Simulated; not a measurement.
# Calculated records

## 1T-MnO2 monolayer in a perpendicular field

The cell holds 3 atoms: 2 O and 1 Mn. Cell: a = 2.884 Å, b = 2.884 Å, c = 19.913 Å, α = 90.0°, β = 90.0°, γ = 120.0°. Vacuum lies along c.

| Property | Result |
| --- | --- |
| method | plane-wave DFT, PBE+U-D3(BJ), built-in PAW (and 2 further levels or steps) |
| program | unnamed code |
| settings of one run | cutoff 420 eV, 18×18×1 k-mesh, smearing width 0.02585 eV, collinear spin, 1 layers, stack 1T-MnO2 monolayer, Hubbard terms Mn d U_eff 2 eV, starting moments -0.03 2.66 -0.03 μB |
| cost | 11 runs, 3.2 min in all on 2 threads of Intel Xeon 6975P-C (Granite Rapids), shared host (the runs of this entry) |
| notes | The run is spin-polarised, with a total moment of 3.00 μB a cell (absolute 3.23). The program’s warnings: stability check not made and xc potential rough in thin density. Semilocal functionals give gaps that are too small, and excitons are not included. |
| gap without field | 2.22 eV |
| ionisation energy, upper face | 8.26 eV |
| electron affinity, upper face | 6.04 eV |
| equivalent conductor thickness, atoms held | 3.02 Å |
| equivalent conductor thickness, atoms relaxed | 3.17 Å |

The induced dipole equals that of a perfect conductor 3.02 Å thick, while the outer atoms lie 1.91 Å apart; an out-of-plane ε follows only once a thickness t is chosen, by 1 − 1/ε = 3.02 Å / t. The gap stays within 0.01 eV of 2.22 eV over the fields run, up to 0.3 V/Å in size.

[Hosts, paths, dates, database ids (printed as entryN), source tags and the programs' standing remarks are cut or masked in the printed files.]

[Maps of the electrostatic potential energy from the program leave out the sawtooth potential of an applied field or a dipole correction, so their vacuum need not be flat; planar profiles and work functions include it.]
